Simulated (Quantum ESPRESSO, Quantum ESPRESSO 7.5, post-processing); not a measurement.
## GaN/Ga(1-x)Al(x)N (10-10) interfaces, on the lattice of GaN: a series in the share x of Al

What law, if any, do the results for GaN/Ga(1-x)Al(x)N (10-10) interfaces, on the lattice of GaN follow against the share x of Al?

Main program and level: Quantum ESPRESSO 7.5; plane-wave DFT, PBE, GBRV ultrasoft pseudopotentials.

This is a report of a sequence of runs, with most program output left out.

**1. The structure**

Symmetry: P6_3mc, No. 186, hexagonal system. The conventional cell has a = 3.220 Å, b = 3.220 Å, c = 5.240 Å, α = 90.00°, β = 90.00°, γ = 120.00°. Nearest to Ga lie 4 N at 1.97 to 1.98 Å. Nearest to N lie 4 Ga at 1.97 to 1.98 Å. Farther neighbours and most contacts between anions are not listed.

Set-up: Each bulk cell keeps the common in-plane lattice and relaxes along the normal and in its atoms; the superlattice is stacked from these relaxed cells and held, so that both halves are the crystals whose edges are computed. Edges are hung on the mean electrostatic potential over one period in the middle of each half. Fermi-Dirac smearing of 0.002 Ry; edges are taken by band count, which loses its meaning where this level closes a crystal's gap. The alloys are ordered cells with 4 sites.

**2. Variable-cell relaxation of the reference**

The bulk crystal is relaxed in cell and atoms; the members are built on its lattice constants.

ref.vc.in

```
&control
  prefix = 'ref.vc'
  outdir = './out'
  pseudo_dir = './pseudo'
  nstep = 40
  forc_conv_thr = 0.001
  calculation = 'vc-relax'
/
&system
  ibrav = 0
  nat = 8
  ntyp = 2
  ecutwfc = 48
  ecutrho = 240
  occupations = 'smearing'
  smearing = 'fd'
  degauss = 0.002
/
&electrons
  conv_thr = 1e-09
  mixing_beta = 0.4
  electron_maxstep = 120
/
&ions
/
&cell
  press_conv_thr = 0.3
/
ATOMIC_SPECIES
  Ga  69.7230  ga_pbe_v1.4.uspp.F.UPF
  N   14.0070  n_pbe_v1.2.uspp.F.UPF
CELL_PARAMETERS angstrom
  3.22000000000000 0.00000000000000 0.00000000000000
  0.00000000000000 5.24000000000000 0.00000000000000
  0.00000000000000 0.00000000000000 5.57720360037179
ATOMIC_POSITIONS crystal
  Ga  0.500000000000 0.500000000000 0.166666666700
  N   0.500000000000 0.877000000000 0.166666666700
  Ga  0.000000000000 0.000000000000 0.333333333300
  N   0.000000000000 0.377000000000 0.333333333300
  Ga  0.000000000000 0.500000000000 0.666666666700
  N   0.000000000000 0.877000000000 0.666666666700
  Ga  0.500000000000 0.000000000000 0.833333333300
  N   0.500000000000 0.377000000000 0.833333333300
K_POINTS automatic
  10 6 6 0 0 0
```

Launch:

```sh
$ OMP_NUM_THREADS=1 mpirun -n 4 pw.x -nk 4 -in ref.vc.in > ref.vc.out
```

The job ended after 12 min (4 MPI ranks of Arm Neoverse V1, shared host; peak memory 0.78 GiB; 48 min of CPU time).

Little changed from the start: no atom moved by 0.005 Å and no cell edge by 0.1 %.

 The last row is no step: it is a fresh SCF in the final cell with a new plane-wave basis, +0 meV from the row before.

This step gave:

```
free energy  : -23703.8882 eV
Fermi energy : 11.32 eV
```

**3. SCF with pw.x of the reference**

A bulk run at that cell gives the reference energy and levels.

ref.bulk.in

```
&control
  prefix = 'ref.bulk'
  outdir = './out'
  pseudo_dir = './pseudo'
  calculation = 'scf'
  tprnfor = .true.
/
&system
  ibrav = 0
  nat = 8
  ntyp = 2
  ecutwfc = 40
  ecutrho = 200
  occupations = 'smearing'
  smearing = 'fd'
  degauss = 0.002
  nbnd = 52
/
&electrons
  conv_thr = 1e-09
  mixing_beta = 0.4
  electron_maxstep = 120
/
ATOMIC_SPECIES
  Ga  69.7230  ga_pbe_v1.4.uspp.F.UPF
  N   14.0070  n_pbe_v1.2.uspp.F.UPF
CELL_PARAMETERS angstrom
  3.21752206800000 0.00000000000000 0.00000000000000
  0.00000000000000 5.24166076800000 0.00000005600000
  0.00000000000000 0.00000005900000 5.57290628000000
ATOMIC_POSITIONS crystal
  Ga  0.500000000000 0.500139361300 0.166667655800
  N   0.500000000000 0.876860436800 0.166666410700
  Ga  0.000000000000 0.000139495500 0.333332605500
  N   0.000000000000 0.376860640500 0.333333478400
  Ga  0.000000000000 0.500139531900 0.666667386300
  N   0.000000000000 0.876860670000 0.666666527900
  Ga  0.500000000000 0.000139393900 0.833332345900
  N   0.500000000000 0.376860470200 0.833333589400
K_POINTS automatic
  10 6 6 0 0 0
```

Launch:

```sh
$ OMP_NUM_THREADS=1 mpirun -n 4 pw.x -nk 4 -in ref.bulk.in > ref.bulk.out
```

It took 1.7 min on 4 MPI ranks; peak memory 0.61 GiB.

This step gave:

- free energy: -23703.7482 eV
- Fermi energy: 11.01 eV
- valence top, on the run's zero: 10.42 eV
- conduction bottom, on the run's zero: 12.16 eV
- gap by band count: 1.739 eV

**4. Potential by pp.x of the reference**

plot_num = 11 writes the bare and Hartree potential, from which vacuum levels or, in a crystal, the mean potential are read.

ref.bulk.pot.in

```
&inputpp
  prefix = 'ref.bulk'
  outdir = './out'
  filplot = 'ref.bulk.pot.dat'
  plot_num = 11
/
```

Launch:

```sh
$ OMP_NUM_THREADS=1 mpirun -n 4 pp.x -in ref.bulk.pot.in > ref.bulk.pot.out
```

Elapsed: 0.82 s, on 4 MPI ranks; peak memory 0.09 GiB.

Electrostatic potential energy of an electron; zero at the highest filled level of the SCF mesh. The potential energy, planar mean by z:

z (Å), potential energy, planar mean (eV) and a bar from the least value:
```
     0.00        1.1 ##############################
     0.23        0.0 ###########################
     0.46       -3.2 ###################
     0.81       -9.0 ###
     1.04      -10.1 
     1.28       -9.3 ##
     1.51       -9.3 ##
     1.86      -10.0 
     2.09       -7.4 #######
     2.32       -3.2 ###################
     2.55        0.0 ###########################
     2.90        0.8 #############################
     3.13       -1.3 #######################
     3.37       -5.3 #############
     3.60       -9.0 ###
     3.95       -9.8 #
     4.18       -9.1 ###
     4.41       -9.8 #
     4.64      -10.0 
     4.99       -5.3 #############
     5.22       -1.3 #######################
     5.46        0.8 #############################
```

**5. Relaxing cell and ions, 0.25**

What the set-up leaves free in this member is relaxed.

System of this step: Ga(1-x)Al(x)N, x = 1/4, ordered (10-10) cell. Symmetry: Pm, No. 6, monoclinic system. The conventional cell has a = 5.242 Å, b = 3.218 Å, c = 5.573 Å, α = 90.00°, β = 90.00°, γ = 90.00°. Al has 4 N at 1.97 to 1.98 Å nearest. Nearest to N lie 3 Ga at 1.97 Å and 1 Al at 1.98 Å. Nearest to Ga lie 4 N at 1.97 to 1.98 Å. N has 2 Ga at 1.97 to 1.98 Å and 2 Al at 1.97 Å nearest. Nearest to N lie 4 Ga at 1.97 to 1.98 Å. Farther neighbours and most contacts between anions are not listed.

m0.relax.in

```
&control
  prefix = 'm0.relax'
  outdir = './out'
  pseudo_dir = './pseudo'
  nstep = 70
  forc_conv_thr = 0.0004
  calculation = 'vc-relax'
/
&system
  ibrav = 0
  nat = 8
  ntyp = 3
  ecutwfc = 48
  ecutrho = 240
  occupations = 'smearing'
  smearing = 'fd'
  degauss = 0.002
/
&electrons
  conv_thr = 1e-09
  mixing_beta = 0.4
  electron_maxstep = 120
/
&ions
/
&cell
  cell_dofree = 'z'
  press_conv_thr = 0.4
/
ATOMIC_SPECIES
  Al  26.9815  al_pbe_v1.uspp.F.UPF
  N   14.0070  n_pbe_v1.2.uspp.F.UPF
  Ga  69.7230  ga_pbe_v1.4.uspp.F.UPF
CELL_PARAMETERS angstrom
  3.21752206800000 0.00000000000000 0.00000000000000
  0.00000000000000 5.24166076800000 0.00000000000000
  0.00000000000000 0.00000000000000 5.57290628000000
ATOMIC_POSITIONS crystal
  Al  0.500000000000 0.500000000000 0.166666666700
  N   0.500000000000 0.877000000000 0.166666666700
  Ga  0.000000000000 0.000000000000 0.333333333300
  N   0.000000000000 0.377000000000 0.333333333300
  Ga  0.000000000000 0.500000000000 0.666666666700
  N   0.000000000000 0.877000000000 0.666666666700
  Ga  0.500000000000 0.000000000000 0.833333333300
  N   0.500000000000 0.377000000000 0.833333333300
K_POINTS automatic
  5 3 3 0 0 0
```

Launch:

```sh
$ OMP_NUM_THREADS=1 mpirun -n 4 pw.x -nk 2 -in m0.relax.in > m0.relax.out
```

Elapsed: 2.4 min, on 4 MPI ranks; peak memory 0.41 GiB.

Step by step:

| step | energy less that of the first step (eV) | largest force (eV/Å) | volume (Å³) |
| --- | --- | --- | --- |
| 1 | 0.0000 | 1.0825 | 93.99 |
| 2 | -0.0570 | 0.6562 | 93.39 |
| 3 | -0.0874 | 0.1842 | 92.79 |
| 4 | -0.0889 | 0.0959 | 92.86 |
| 5 | -0.0896 | 0.0325 | 92.89 |
| 6 | -0.0897 | 0.0234 | 92.88 |
| 7 | -0.0897 | 0.0140 | 92.86 |
| 8 | -0.0898 | 0.0094 | 92.85 |
| 9 | -0.0868 | 0.0094 | 92.85 |

```
     cell as run  before  after  change
           a (Å)   3.218  3.218  +0.0 %
           b (Å)   5.242  5.242  +0.0 %
           c (Å)   5.573  5.506  -1.2 %
volume (Å³/atom)   11.75  11.61  -1.2 %
```

The atoms that moved most (Å, as changes of fractional coordinates times the final cell):

```csv
atom,dx,dy,dz,length
N4,0.000,0.026,-0.050,0.056
N2,0.000,-0.055,0.009,0.056
N8,0.000,0.012,0.038,0.040
Ga3,0.000,0.005,-0.014,0.015
N6,0.000,0.009,0.002,0.009
Ga7,0.000,0.004,0.008,0.009
Al1,0.000,-0.002,0.006,0.006
```

 The last row is no step: it is a fresh SCF in the final cell with a new plane-wave basis, +3 meV from the row before.

This step gave:

- free energy: -18145.8924 eV
- Fermi energy: 10.12 eV

**6. Ground state, 0.25**

m0.bulk.in

```
&control
  prefix = 'm0.bulk'
  outdir = './out'
  pseudo_dir = './pseudo'
  calculation = 'scf'
  tprnfor = .true.
/
&system
  ibrav = 0
  nat = 8
  ntyp = 3
  ecutwfc = 40
  ecutrho = 200
  occupations = 'smearing'
  smearing = 'fd'
  degauss = 0.002
  nbnd = 44
/
&electrons
  conv_thr = 1e-09
  mixing_beta = 0.4
  electron_maxstep = 120
/
ATOMIC_SPECIES
  Al  26.9815  al_pbe_v1.uspp.F.UPF
  N   14.0070  n_pbe_v1.2.uspp.F.UPF
  Ga  69.7230  ga_pbe_v1.4.uspp.F.UPF
CELL_PARAMETERS angstrom
  3.21752206800000 0.00000000000000 0.00000000000000
  0.00000000000000 5.24166076800000 0.00000000000000
  0.00000000000000 0.00000000000000 5.50556881000000
ATOMIC_POSITIONS crystal
  Al  0.500000000000 0.499624336700 0.167667166900
  N   0.500000000000 0.866416872500 0.168272514900
  Ga  0.000000000000 0.000896419600 0.330777677000
  N   0.000000000000 0.381960684300 0.324281712600
  Ga  0.000000000000 0.500251570100 0.666816818400
  N   0.000000000000 0.878693218800 0.667083652600
  Ga  0.500000000000 0.000800590000 0.834775172800
  N   0.500000000000 0.379356308000 0.840325284900
K_POINTS automatic
  10 6 6 0 0 0
```

Launch:

```sh
$ OMP_NUM_THREADS=1 mpirun -n 4 pw.x -nk 4 -in m0.bulk.in > m0.bulk.out
```

The job ended after 86 s (4 MPI ranks; peak memory 0.55 GiB).

Read from the output:

```
free energy                          : -18145.8019 eV
Fermi energy                         : 10.86 eV
valence top, on the run's zero       : 9.473 eV
conduction bottom, on the run's zero : 11.59 eV
gap by band count                    : 2.117 eV
```

**7. Potential by pp.x, 0.25**

m0.bulk.pot.in

```
&inputpp
  prefix = 'm0.bulk'
  outdir = './out'
  filplot = 'm0.bulk.pot.dat'
  plot_num = 11
/
```

Launch:

```sh
$ OMP_NUM_THREADS=1 mpirun -n 4 pp.x -in m0.bulk.pot.in > m0.bulk.pot.out
```

Run time: 0.88 s. Hardware: 4 MPI ranks; peak memory 0.09 GiB; 3.2 s of CPU time.

Electrostatic potential energy of an electron; zero at the highest filled level of the SCF mesh. Table of potential energy, planar mean by z:

z (Å), potential energy, planar mean (eV) and a bar from the least value:
```
     0.00        1.1 ##############################
     0.23        0.2 ############################
     0.46       -2.5 ####################
     0.80       -8.3 ####
     1.03       -9.7 
     1.26       -9.1 ##
     1.49       -9.6 #
     1.84       -9.9 
     2.06       -6.8 ########
     2.29       -2.7 ####################
     2.52        0.2 ############################
     2.87        0.9 #############################
     3.10       -1.4 #######################
     3.33       -5.2 #############
     3.56       -8.9 ###
     3.90       -9.7 
     4.13       -8.8 ###
     4.36       -9.4 #
     4.59       -9.8 
     4.93       -5.7 ###########
     5.16       -1.6 #######################
     5.39        0.7 #############################
```

**8. Ground state, 0.25**

The self-consistent run of this member.

System of this step: GaN/Ga(1-x)Al(x)N (10-10) superlattice, x = 1/4. The cell holds 32 atoms: 14 Ga, 16 N and 2 Al. Cell: a = 3.218 Å, b = 5.242 Å, c = 22.157 Å, α = 90.0°, β = 90.0°, γ = 90.0°. The structure's axis is c.

m0.scf.in

```
&control
  prefix = 'm0.scf'
  outdir = './out'
  pseudo_dir = './pseudo'
  calculation = 'scf'
  tprnfor = .true.
/
&system
  ibrav = 0
  nat = 32
  ntyp = 3
  ecutwfc = 40
  ecutrho = 200
  occupations = 'smearing'
  smearing = 'fd'
  degauss = 0.002
/
&electrons
  conv_thr = 1e-08
  mixing_beta = 0.4
  electron_maxstep = 160
  mixing_mode = 'TF'
  mixing_ndim = 12
/
ATOMIC_SPECIES
  Ga  69.7230  ga_pbe_v1.4.uspp.F.UPF
  N   14.0070  n_pbe_v1.2.uspp.F.UPF
  Al  26.9815  al_pbe_v1.uspp.F.UPF
CELL_PARAMETERS angstrom
  3.21752206800000 0.00000000000000 0.00000000000000
  0.00000000000000 5.24166076800000 0.00000005600000
  0.00000000000000 0.00000000000000 22.15695018000000
ATOMIC_POSITIONS crystal
  Ga  0.500000000000 0.500139361300 0.000000000000
  N   0.500000000000 0.876860436800 -0.000000313167
  Ga  0.000000000000 0.000139495500 0.041919494213
  N   0.000000000000 0.376860640500 0.041919713764
  Ga  0.000000000000 0.500139531900 0.125759710405
  N   0.000000000000 0.876860670000 0.125759494501
  Ga  0.500000000000 0.000139393900 0.167679207108
  N   0.500000000000 0.376860470200 0.167679519873
[... 20 atom lines left out ...]
  Ga  0.000000000000 0.500251570100 0.875548483217
  N   0.000000000000 0.878693218800 0.875614786298
  Ga  0.500000000000 0.000800590000 0.917282849628
  N   0.500000000000 0.379356308000 0.918661943945
K_POINTS automatic
  6 5 1 0 0 0
```

Launch:

```sh
$ OMP_NUM_THREADS=1 mpirun -n 4 pw.x -nk 2 -in m0.scf.in > m0.scf.out
```

It took 14 min on 4 MPI ranks; peak memory 1.4 GiB.

This step gave:

| Item | Value |
| --- | --- |
| free energy | -83699.0354 eV |
| Fermi energy | 10.64 eV |

**9. Potential by pp.x, 0.25**

m0.pot.in

```
&inputpp
  prefix = 'm0.scf'
  outdir = './out'
  filplot = 'm0.pot.dat'
  plot_num = 11
/
```

Launch:

```sh
$ OMP_NUM_THREADS=1 mpirun -n 4 pp.x -in m0.pot.in > m0.pot.out
```

The job ended after 1.1 s (4 MPI ranks; peak memory 0.14 GiB; 4.3 s of CPU time).

The potential energy, planar mean oscillates, so the rows of the table below give means over windows of 1.38 Å about each position, cut where the curve ends. Its first 14 maxima inside the range that stand out by 2 % of the span (Å: eV): 0.5: -9.67, 1.8: 0.536, 3.2: -9.66, 4.6: 0.525, 6.0: -9.68, 7.4: 0.504, 8.8: -9.70, 10.3: 0.399, 11.5: -9.90, 12.9: 0.326, 14.4: -9.67, 15.7: 0.201, 17.1: -9.94, 18.5: 0.351. Its first 14 minima: 0.8: -10.7, 2.9: -10.7, 3.6: -10.7, 5.7: -10.7, 6.5: -10.6, 8.4: -10.7, 9.2: -10.7, 11.3: -10.4, 11.9: -11.1, 14.0: -10.8, 14.8: -10.7, 16.7: -10.5, 17.4: -11.2, 19.5: -10.9.

Electrostatic potential energy of an electron; zero at the Fermi level. Potential energy, planar mean against z; means over each step:

| z (Å) | potential energy, planar mean (eV) |
| --- | --- |
| 0.69 | -9.44 |
| 2.07 | -3.05 |
| 3.45 | -9.53 |
| 4.83 | -2.94 |
| 6.21 | -9.63 |
| 7.59 | -2.84 |
| 8.97 | -9.72 |
| 10.35 | -2.61 |
| 11.73 | -9.78 |
| 13.11 | -2.96 |
| 14.49 | -9.86 |
| 15.87 | -2.92 |
| 17.25 | -9.75 |
| 18.63 | -3.02 |
| 20.01 | -9.82 |
| 21.39 | -2.93 |

**10. The line-up**

Bulk edges are hung on the mean potential of each side.

Read from the output:

| Property | Result |
| --- | --- |
| mean potential in the stack, first crystal | 4.370 eV |
| valence top over the bulk's mean potential, first crystal | 5.708 eV |
| conduction bottom over the bulk's mean potential, first crystal | 7.447 eV |
| slope of the running mean in the stack, first crystal | 0.001390 eV/Å |
| period along the stack, first crystal | 5.573 Å |
| mean potential in the stack, second crystal | 4.266 eV |
| valence top over the bulk's mean potential, second crystal | 5.560 eV |
| conduction bottom over the bulk's mean potential, second crystal | 7.676 eV |
| slope of the running mean in the stack, second crystal | -0.001718 eV/Å |
| period along the stack, second crystal | 5.506 Å |

**11. Variable-cell relaxation, 0.5**

System of this step: Ga(1-x)Al(x)N, x = 2/4, ordered (10-10) cell. It takes space group P3m1 (No. 156, trigonal). The conventional cell has a = 3.218 Å, b = 3.218 Å, c = 5.242 Å, α = 90.00°, β = 90.00°, γ = 120.00°. Al has 4 N at 1.97 to 1.98 Å nearest. Nearest to N lie 3 Ga at 1.97 Å and 1 Al at 1.98 Å. Nearest to Ga lie 4 N at 1.97 to 1.98 Å. N has 3 Al at 1.97 Å and 1 Ga at 1.98 Å nearest. Farther neighbours and most contacts between anions are not listed.

m1.relax.in

```
&control
  prefix = 'm1.relax'
  outdir = './out'
  pseudo_dir = './pseudo'
  nstep = 70
  forc_conv_thr = 0.0004
  calculation = 'vc-relax'
/
&system
  ibrav = 0
  nat = 8
  ntyp = 3
  ecutwfc = 48
  ecutrho = 240
  occupations = 'smearing'
  smearing = 'fd'
  degauss = 0.002
/
&electrons
  conv_thr = 1e-09
  mixing_beta = 0.4
  electron_maxstep = 120
/
&ions
/
&cell
  cell_dofree = 'z'
  press_conv_thr = 0.4
/
ATOMIC_SPECIES
  Al  26.9815  al_pbe_v1.uspp.F.UPF
  N   14.0070  n_pbe_v1.2.uspp.F.UPF
  Ga  69.7230  ga_pbe_v1.4.uspp.F.UPF
CELL_PARAMETERS angstrom
  3.21752206800000 0.00000000000000 0.00000000000000
  0.00000000000000 5.24166076800000 0.00000000000000
  0.00000000000000 0.00000000000000 5.57290628000000
ATOMIC_POSITIONS crystal
  Al  0.500000000000 0.500000000000 0.166666666700
  N   0.500000000000 0.877000000000 0.166666666700
  Ga  0.000000000000 0.000000000000 0.333333333300
  N   0.000000000000 0.377000000000 0.333333333300
  Al  0.000000000000 0.500000000000 0.666666666700
  N   0.000000000000 0.877000000000 0.666666666700
  Ga  0.500000000000 0.000000000000 0.833333333300
  N   0.500000000000 0.377000000000 0.833333333300
K_POINTS automatic
  5 3 3 0 0 0
```

Launch:

```sh
$ OMP_NUM_THREADS=1 mpirun -n 4 pw.x -nk 2 -in m1.relax.in > m1.relax.out
```

The job ended after 2.3 min (4 MPI ranks; peak memory 0.39 GiB; 9.2 min of CPU time).

The steps of the relaxation:

```csv
step,energy less that of the first step (eV),largest force (eV/Å),volume (Å³)
1,0.0000,0.9695,93.99
2,-0.0935,0.5771,92.83
3,-0.1301,0.1382,91.82
4,-0.1318,0.0648,91.88
5,-0.1322,0.0257,91.89
6,-0.1323,0.0143,91.87
7,-0.1324,0.0152,91.83
8,-0.1324,0.0128,91.81
9,-0.1324,0.0092,91.81
10,-0.1324,0.0074,91.81
11,-0.1325,0.0036,91.82
12,-0.1281,0.0036,91.82
```

```
     cell as run  before  after  change
           a (Å)   3.218  3.218  +0.0 %
           b (Å)   5.242  5.242  +0.0 %
           c (Å)   5.573  5.444  -2.3 %
volume (Å³/atom)   11.75  11.48  -2.3 %
```

The atoms that moved most (Å, as changes of fractional coordinates times the final cell):

```
atom     dx      dy      dz  length
  N2  0.000  -0.046   0.013   0.048
  N6  0.000  -0.046   0.013   0.048
  N4  0.000   0.041  -0.012   0.042
  N8  0.000   0.041  -0.012   0.042
 Ga3  0.000   0.007  -0.003   0.008
 Ga7  0.000   0.007  -0.003   0.008
```

 The last row is no step: it is a fresh SCF in the final cell with a new plane-wave basis, +4 meV from the row before.

This step gave:

```
free energy  : -12587.8865 eV
Fermi energy : 10.01 eV
```

**12. Ground state, 0.5**

m1.bulk.in

```
&control
  prefix = 'm1.bulk'
  outdir = './out'
  pseudo_dir = './pseudo'
  calculation = 'scf'
  tprnfor = .true.
/
&system
  ibrav = 0
  nat = 8
  ntyp = 3
  ecutwfc = 40
  ecutrho = 200
  occupations = 'smearing'
  smearing = 'fd'
  degauss = 0.002
  nbnd = 36
/
&electrons
  conv_thr = 1e-09
  mixing_beta = 0.4
  electron_maxstep = 120
/
ATOMIC_SPECIES
  Al  26.9815  al_pbe_v1.uspp.F.UPF
  N   14.0070  n_pbe_v1.2.uspp.F.UPF
  Ga  69.7230  ga_pbe_v1.4.uspp.F.UPF
CELL_PARAMETERS angstrom
  3.21752206800000 0.00000000000000 0.00000000000000
  0.00000000000000 5.24166076800000 0.00000000000000
  0.00000000000000 0.00000000000000 5.44428705600000
ATOMIC_POSITIONS crystal
  Al  0.500000000000 0.499617054300 0.167104931400
  N   0.500000000000 0.868206158600 0.169035632800
  Ga  0.000000000000 0.001404182500 0.332703123000
  N   0.000000000000 0.384772611600 0.331156313700
  Al  0.000000000000 0.499617055600 0.667104932200
  N   0.000000000000 0.868206162100 0.669035626100
  Ga  0.500000000000 0.001404168500 0.832703124900
  N   0.500000000000 0.384772606800 0.831156315800
K_POINTS automatic
  10 6 6 0 0 0
```

Launch:

```sh
$ OMP_NUM_THREADS=1 mpirun -n 4 pw.x -nk 4 -in m1.bulk.in > m1.bulk.out
```

It took 62 s on 4 MPI ranks; peak memory 0.5 GiB; 4.2 min of CPU time.

Numbers from this step:

* free energy: -12587.8270 eV
* Fermi energy: 10.06 eV
* valence top, on the run's zero: 8.589 eV
* conduction bottom, on the run's zero: 10.98 eV
* gap by band count: 2.389 eV

[end of part 1 of 2]

[Logs are printed without paths, hosts, clocks, repeated set-up lines and the standing remarks that a program may print on its own settings, such as how far it seeks lower states.]

[Hosts, paths, dates, database ids (printed as entryN), source tags and the programs' standing remarks are cut or masked in the printed files.]

[Maps of the electrostatic potential energy from the unnamed code leave out the sawtooth potential of an applied field or a dipole correction, so their vacuum need not be flat; planar profiles and work functions include it.]
